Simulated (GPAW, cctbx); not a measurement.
# PbTe with Se on a Te site: the scripts behind a bonding study

Short scripts, each with its output. The cell is our own: PbTe with Se on a Te site, neutral, in a cell of 16 atoms, repeated periodically, so this is a dense ordered array of defects; cell and atoms are relaxed.

## Step 1: Build the all-electron density and subtract free atoms

```text
cell
1.0
     0.000000000    6.514577560    6.514577560
     6.514577560    0.000000000    6.514577560
     6.514577560    6.514577560    0.000000000
Pb Te Se
8 7 1
Direct
0.745450820 0.254549180 0.254549180
0.745450820 0.254549180 0.745450820
0.745450820 0.745450820 0.254549180
0.750000000 0.750000000 0.750000000
0.250000000 0.250000000 0.250000000
0.254549180 0.254549180 0.745450820
0.254549180 0.745450820 0.254549180
0.254549180 0.745450820 0.745450820
0.500000000 0.500000000 0.000000000
0.500000000 0.000000000 0.500000000
0.500000000 0.000000000 0.000000000
0.000000000 0.500000000 0.500000000
0.000000000 0.500000000 0.000000000
0.000000000 0.000000000 0.500000000
0.000000000 0.000000000 0.000000000
0.500000000 0.500000000 0.500000000
```

```python
import numpy as np
from ase.io import read
from ase.units import Bohr
from gpaw import GPAW, PW, FermiDirac
from gpaw.calculator import GPAW as OldGPAW
from gpaw.mpi import serial_comm, world
from scipy.special import erfc
from scipy.spatial import cKDTree

atoms = read("cell.vasp")
atoms.calc = GPAW(mode=PW(450), xc="PBE", kpts={"size": (3, 3, 3), "gamma": True},
                 occupations=FermiDirac(0.1), maxiter=120, symmetry={"tolerance": 1e-5}, txt="scf.txt")
atoms.get_potential_energy()
rho = atoms.calc.get_all_electron_density(gridrefinement=2)
moments = atoms.get_magnetic_moments() if atoms.calc.get_number_of_spins() == 2 else np.zeros(len(atoms))
total = atoms.get_magnetic_moment() if moments.any() else 0.0
if world.rank == 0:
    free = OldGPAW(mode=PW(450), xc="PBE", txt=None, communicator=serial_comm)
    neutral = atoms.copy()
    neutral.set_initial_magnetic_moments(None)
    free.initialize(neutral)
    free.set_positions(neutral)
    drho = rho - free.get_all_electron_density(gridrefinement=2)
    # GPAW starts from confined atoms: exchange their smooth part for that of the datasets' free atoms
    h = np.stack(np.meshgrid(*[np.fft.fftfreq(n, 1 / n) for n in drho.shape], indexing="ij"), -1)
    gabs = np.linalg.norm(h @ atoms.cell.reciprocal(), axis=-1)
    tails = np.fft.fftn(free.get_pseudo_density(gridrefinement=2))
    g, form, v0 = np.linspace(0, gabs.max(), 1500), {}, 0
    for e in set(atoms.symbols):
        idx = atoms.symbols.search(e)
        d = free.setups[idx[0]].data
        r, w = d.rgd.r_g * Bohr, d.rgd.r_g**2 * d.rgd.dr_g
        j0 = np.sinc(2 * g[:, None] * r)
        smooth = sum(f * p**2 for f, p in zip(d.f_j, d.phit_jg)) + np.sqrt(4 * np.pi) * d.nct_g
        full = sum(f * p**2 for f, p in zip(d.f_j, d.phi_jg)) + np.sqrt(4 * np.pi) * d.nc_g
        phase = sum(np.exp(-2j * np.pi * h @ s) for s in atoms.get_scaled_positions()[idx])
        tails -= np.interp(gabs, g, j0 @ (smooth * w)) * phase * drho.size / atoms.get_volume()
        form[e] = j0 @ (full * w)
        v0 += 2 * np.pi / 3 * 14.3996 * (full * w * r**2).sum() * len(idx)  # V A^3
    tails *= 0.5 * erfc((gabs - 1.8) / 0.25)  # the tails differ at long wavelengths alone
    drho += np.fft.ifftn(tails).real  # crystal minus superposed spherical free atoms
    np.save("drho.npy", drho)
    dv = atoms.get_volume() / drho.size
    print("grid", drho.shape, " electrons %.3f" % (rho.sum() * dv), " moved by bonding %.3f e" % (abs(drho).sum() * dv / 2))
    pts = np.indices(drho.shape).reshape(3, -1).T / drho.shape @ atoms.cell
    shifts = (np.indices((3, 3, 3)).reshape(3, -1).T - 1) @ atoms.cell
    images = (atoms.positions[None] + shifts[:, None]).reshape(-1, 3)
    dist, idx = cKDTree(images).query(pts, k=4)
    out = drho.ravel()[dist[:, 0] > 0.5]
    print("deformation density beyond 0.5 A of the nuclei: max %.3f, min %.3f e/A^3" % (out.max(), out.min()))
    tie = dist < dist[:, :1] + 1e-4
    q = -np.bincount((idx % len(atoms))[tie], (drho.ravel()[:, None] / tie.sum(1, keepdims=True) * tie)[tie], len(atoms)) * dv
    print("atom        x       y       z   Voronoi charge  moment")
    for a, s, c, m in zip(atoms, atoms.get_scaled_positions(), q, moments):
        print("%-2s%-3d %7.4f %7.4f %7.4f %10.3f %10.2f" % (a.symbol, a.index + 1, *s, c, m))
    np.savez("free.npz", g=g, **form)
    print("mean inner potential of superposed free atoms %.3f V" % (v0 / atoms.get_volume()))
    print("total magnetic moment %.3f muB" % total)
```

```console
$ OMP_NUM_THREADS=1 mpirun -n 4 gpaw python run.py > gpaw.log
```

```text
grid (96, 96, 96)  electrons 1054.000  moved by bonding 2.810 e
deformation density beyond 0.5 A of the nuclei: max 0.039, min -0.031 e/A^3
atom        x       y       z   Voronoi charge  moment
Pb1    0.7455  0.2545  0.2545      0.259       0.00
Pb2    0.7455  0.2545  0.7455      0.259       0.00
Pb3    0.7455  0.7455  0.2545      0.259       0.00
Pb4    0.7500  0.7500  0.7500      0.236       0.00
Pb5    0.2500  0.2500  0.2500      0.236       0.00
Pb6    0.2545  0.2545  0.7455      0.259       0.00
Pb7    0.2545  0.7455  0.2545      0.259       0.00
Pb8    0.2545  0.7455  0.7455      0.259       0.00
Te9    0.5000  0.5000  0.0000     -0.240       0.00
Te10   0.5000  1.0000  0.5000     -0.240       0.00
Te11   0.5000  0.0000  0.0000     -0.240       0.00
Te12   1.0000  0.5000  0.5000     -0.240       0.00
Te13   0.0000  0.5000  0.0000     -0.240       0.00
Te14   0.0000  0.0000  0.5000     -0.240       0.00
Te15   0.0000  0.0000  0.0000     -0.256       0.00
Se16   0.5000  0.5000  0.5000     -0.336       0.00
mean inner potential of superposed free atoms 16.381 V
total magnetic moment 0.000 muB
```

Time: 67 s on 4 cores of Arm Neoverse V1 (shared host), peak memory 1.8 GiB.

## Step 2: Fourier-transform the difference

```python
from cctbx import adptbx, crystal, miller, xray
from cctbx.eltbx import tiny_pse
import numpy as np

cs = crystal.symmetry(unit_cell=(13.0292, 13.0292, 13.0292, 90, 90, 90), space_group_symbol='Hall: -F 4 2 3')  # Fm-3m
atoms = [  # label, site, U (iso, or U11 U22 U33 U12 U13 U23 in A^2), occupancy
    ("Pb1", (0.25455, 0, 0), 0.0000, 1),
    ("Pb2", (0.25, 0.25, 0.75), 0.0000, 1),
    ("Te1", (0.25, 0.75, 0), 0.0000, 1),
    ("Te2", (0, 0, 0), 0.0000, 1),
    ("Se1", (0.5, 0, 0), 0.0000, 1),
]
xs = xray.structure(crystal_symmetry=cs)
for label, site, u, occ in atoms:
    u = adptbx.u_cif_as_u_star(cs.unit_cell(), u) if isinstance(u, tuple) else u
    xs.add_scatterer(xray.scatterer(label, site=site, u=u, occupancy=occ))
xs.scattering_type_registry(table="wk1995")
drho = np.load("drho.npy")
T = np.array([[-1, 1, 1], [1, -1, 1], [1, 1, -1]])  # conventional axes in terms of the primitive ones
dF = np.fft.ifftn(drho) * 2211.81482  # electrons a conventional cell, indexed by primitive hkl
ms = miller.build_set(cs, anomalous_flag=False, d_min=0.9).sort("resolution")
iam = ms.structure_factors_from_scatterers(xs, algorithm="direct").f_calc()
p1 = xs.expand_to_p1()
z = np.array([tiny_pse.table(sc.scattering_type).atomic_number() for sc in p1.scatterers()])
x = np.array(p1.sites_frac())
free = np.load("free.npz")
print("static structure factors of the conventional cell: F in electrons, V (Mott-Bethe) in volts")
print("   h  k  l      d  |F| table  |F| free   |F| DFT   change   |V| free  |V| DFT  change %")
for h, d, table in list(zip(ms.indices(), ms.d_spacings().data(), iam.data()))[:18]:
    df = dF[tuple(np.rint(np.linalg.solve(T, h)).astype(int))]
    phase = np.exp(2j * np.pi * x @ h)
    f = sum(np.interp(1 / d, free["g"], free[sc.scattering_type]) * p for sc, p in zip(p1.scatterers(), phase))
    fz = (z * phase).sum()
    c = 14.3996 * d * d / (np.pi * cs.unit_cell().volume())
    v0, v1 = abs(fz - f) * c, abs(fz - f - df) * c
    print("%4d%3d%3d %7.4f %9.3f %9.3f %9.3f %8.3f %9.3f %8.3f %8s" % (h + (d, abs(table), abs(f), abs(f + df), abs(f + df) - abs(f), v0, v1, "%.1f" % (100 * (v1 / v0 - 1)) if v0 > 0.02 else "-")))
```

```console
$ python run.py
```

```text
static structure factors of the conventional cell: F in electrons, V (Mott-Bethe) in volts
   h  k  l      d  |F| table  |F| free   |F| DFT   change   |V| free  |V| DFT  change %
   1  1  1  7.5224    14.645    14.761    14.713   -0.047     0.115    0.121      4.8
   0  2  0  6.5146    67.659    67.748    67.607   -0.141     0.280    0.292      4.4
   0  2  2  4.6065    64.144    64.253    63.976   -0.277     0.246    0.259      4.9
   1  3  1  3.9285    81.803    81.880    81.584   -0.295     0.282    0.291      3.3
   2  2  2  3.7612   990.391   987.603   982.533   -5.070     1.207    1.356     12.3
   0  4  0  3.2573  3708.802  3708.091  3710.049    1.958    11.073   11.030     -0.4
   1  3  3  2.9891   143.769   143.763   143.514   -0.248     0.405    0.410      1.1
   0  4  2  2.9134    63.764    63.801    63.617   -0.184     0.201    0.204      1.6
   2  4  2  2.6596    61.473    61.505    61.276   -0.229     0.185    0.189      1.8
   3  3  3  2.5075   201.777   201.753   201.578   -0.175     0.506    0.508      0.5
   1  5  1  2.5075    52.397    52.314    52.521    0.206     0.087    0.084     -3.1
   0  4  4  2.3033  3415.110  3415.128  3413.349   -1.779     8.710    8.730      0.2
   1  5  3  2.2023    10.563    10.640    10.557   -0.083     0.054    0.055      1.6
   2  4  4  2.1715    62.448    62.514    62.371   -0.142     0.166    0.167      0.8
   0  6  0  2.1715    48.438    48.508    48.709    0.202     0.135    0.134     -1.5
   0  6  2  2.0601    46.734    46.821    46.990    0.169     0.127    0.126     -1.2
   3  5  3  1.9869    69.780    69.874    69.842   -0.032     0.172    0.173      0.2
   2  6  2  1.9642   899.905   898.990   902.065    3.075     0.969    0.945     -2.5
```

Time: 0.4 s on 1 core of Arm Neoverse V1 (shared host), peak memory 0.1 GiB.

[Outputs are excerpts: Python notices, other lines and further rows are left out; steps that failed or that the build refused (PBEsol, TPSS) are not shown.]

[Logs are printed without paths, hosts, clocks, repeated set-up lines and the standing remarks that a program may print on its own settings, such as how far it seeks lower states.]
